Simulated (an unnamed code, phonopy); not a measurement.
# YC (hypothetical): energy less the reference against volume, fitted and tested on a withheld row

System: YC (hypothetical), 1 Y and 1 C in the cell, space group Fm-3m. From the study “YC (hypothetical, Fm-3m): a volume series of phonon spectra”.

Method: DFT PBEsol, scalar-relativistic, plane waves, PAW (unnamed code). Settings shared by all rows: cutoff 420 eV.

Computed values, one withheld:

```
volume (Å³/atom)  energy less the reference (meV/atom)
          15.456                                  6.28
          15.695                                  1.53
          15.934                                  0.00
          16.173                                  1.45
          16.412                                     ?
          16.731                                 15.25
```

Choose a law, fit it, and give the withheld energy less the reference (volume = 16.412 Å³/atom).

**Law.** Energy against volume follows the Birch–Murnaghan form, which is a polynomial in the Eulerian strain: second order (which fixes B′ at 4), a parabola in t = (V/16.173)^(−2/3) − 1. In symbols, E = c0 + c1 t + c2 t², with energy less the reference in meV/atom.

**Fit.** Least squares on 5 rows gives c0 = 1.4479, c1 = -290.795 and c2 = 14602.4.

```csv
volume (Å³/atom),t,computed,fit,computed − fit
15.456,0.030692,6.28,6.278,0.002
15.695,0.020202,1.53,1.533,-0.003
15.934,0.0099747,0.00,0.000,0.000
16.173,0,1.45,1.448,0.002
16.731,-0.02236,15.25,15.250,0.000
```

The slope vanishes at t = 0.009957, so the minimum lies at V = 16.173 × (1 + t)^(−3/2) = 15.93 Å³/atom. There B = V d²E/dV² = (4/9)(1 + t)² (d²E/dt²) / V = 133 GPa.

**Prediction.** At volume = 16.412 Å³/atom, t = -0.0097321, so the law predicts 5.661 meV/atom. The computed value is 5.67 meV/atom, 0.009 above the prediction. The row lies between fitted rows, so this is an interpolation. The miss is 5.2 times the rms residual of the fit, 0.002.

Measured cost of this study's runs, whether or not they are used above (unnamed code, PBEsol, YC, 2 atoms, cutoff 420 eV), all on 4 threads of Arm Neoverse V2, shared host:

| run | k-mesh | q-mesh | runs | wall time |
| --- | --- | --- | --- | --- |
| SCF | 6×6×6 | – | 1 | 0.3 s |
| cell relaxation | 14×14×14 | – | 1 | 3 s |
| cell relaxation | 16×16×16 | – | 1 | 1.6 s |
| DFPT phonons | 16×16×16 | 4×4×4 | 6 | 3.6 to 4.7 min each |
| SCF | 16×16×16 | – | 5 | 0.73 to 0.94 s each |

[Logs are printed without paths, hosts, clocks, repeated set-up lines and the standing remarks that a program may print on its own settings, such as how far it seeks lower states.]

[Hosts, paths, dates, database ids (printed as entryN), source tags and the programs' standing remarks are cut or masked in the printed files.]

[A step with changed settings may run another functional than the one named; its input shows which.]
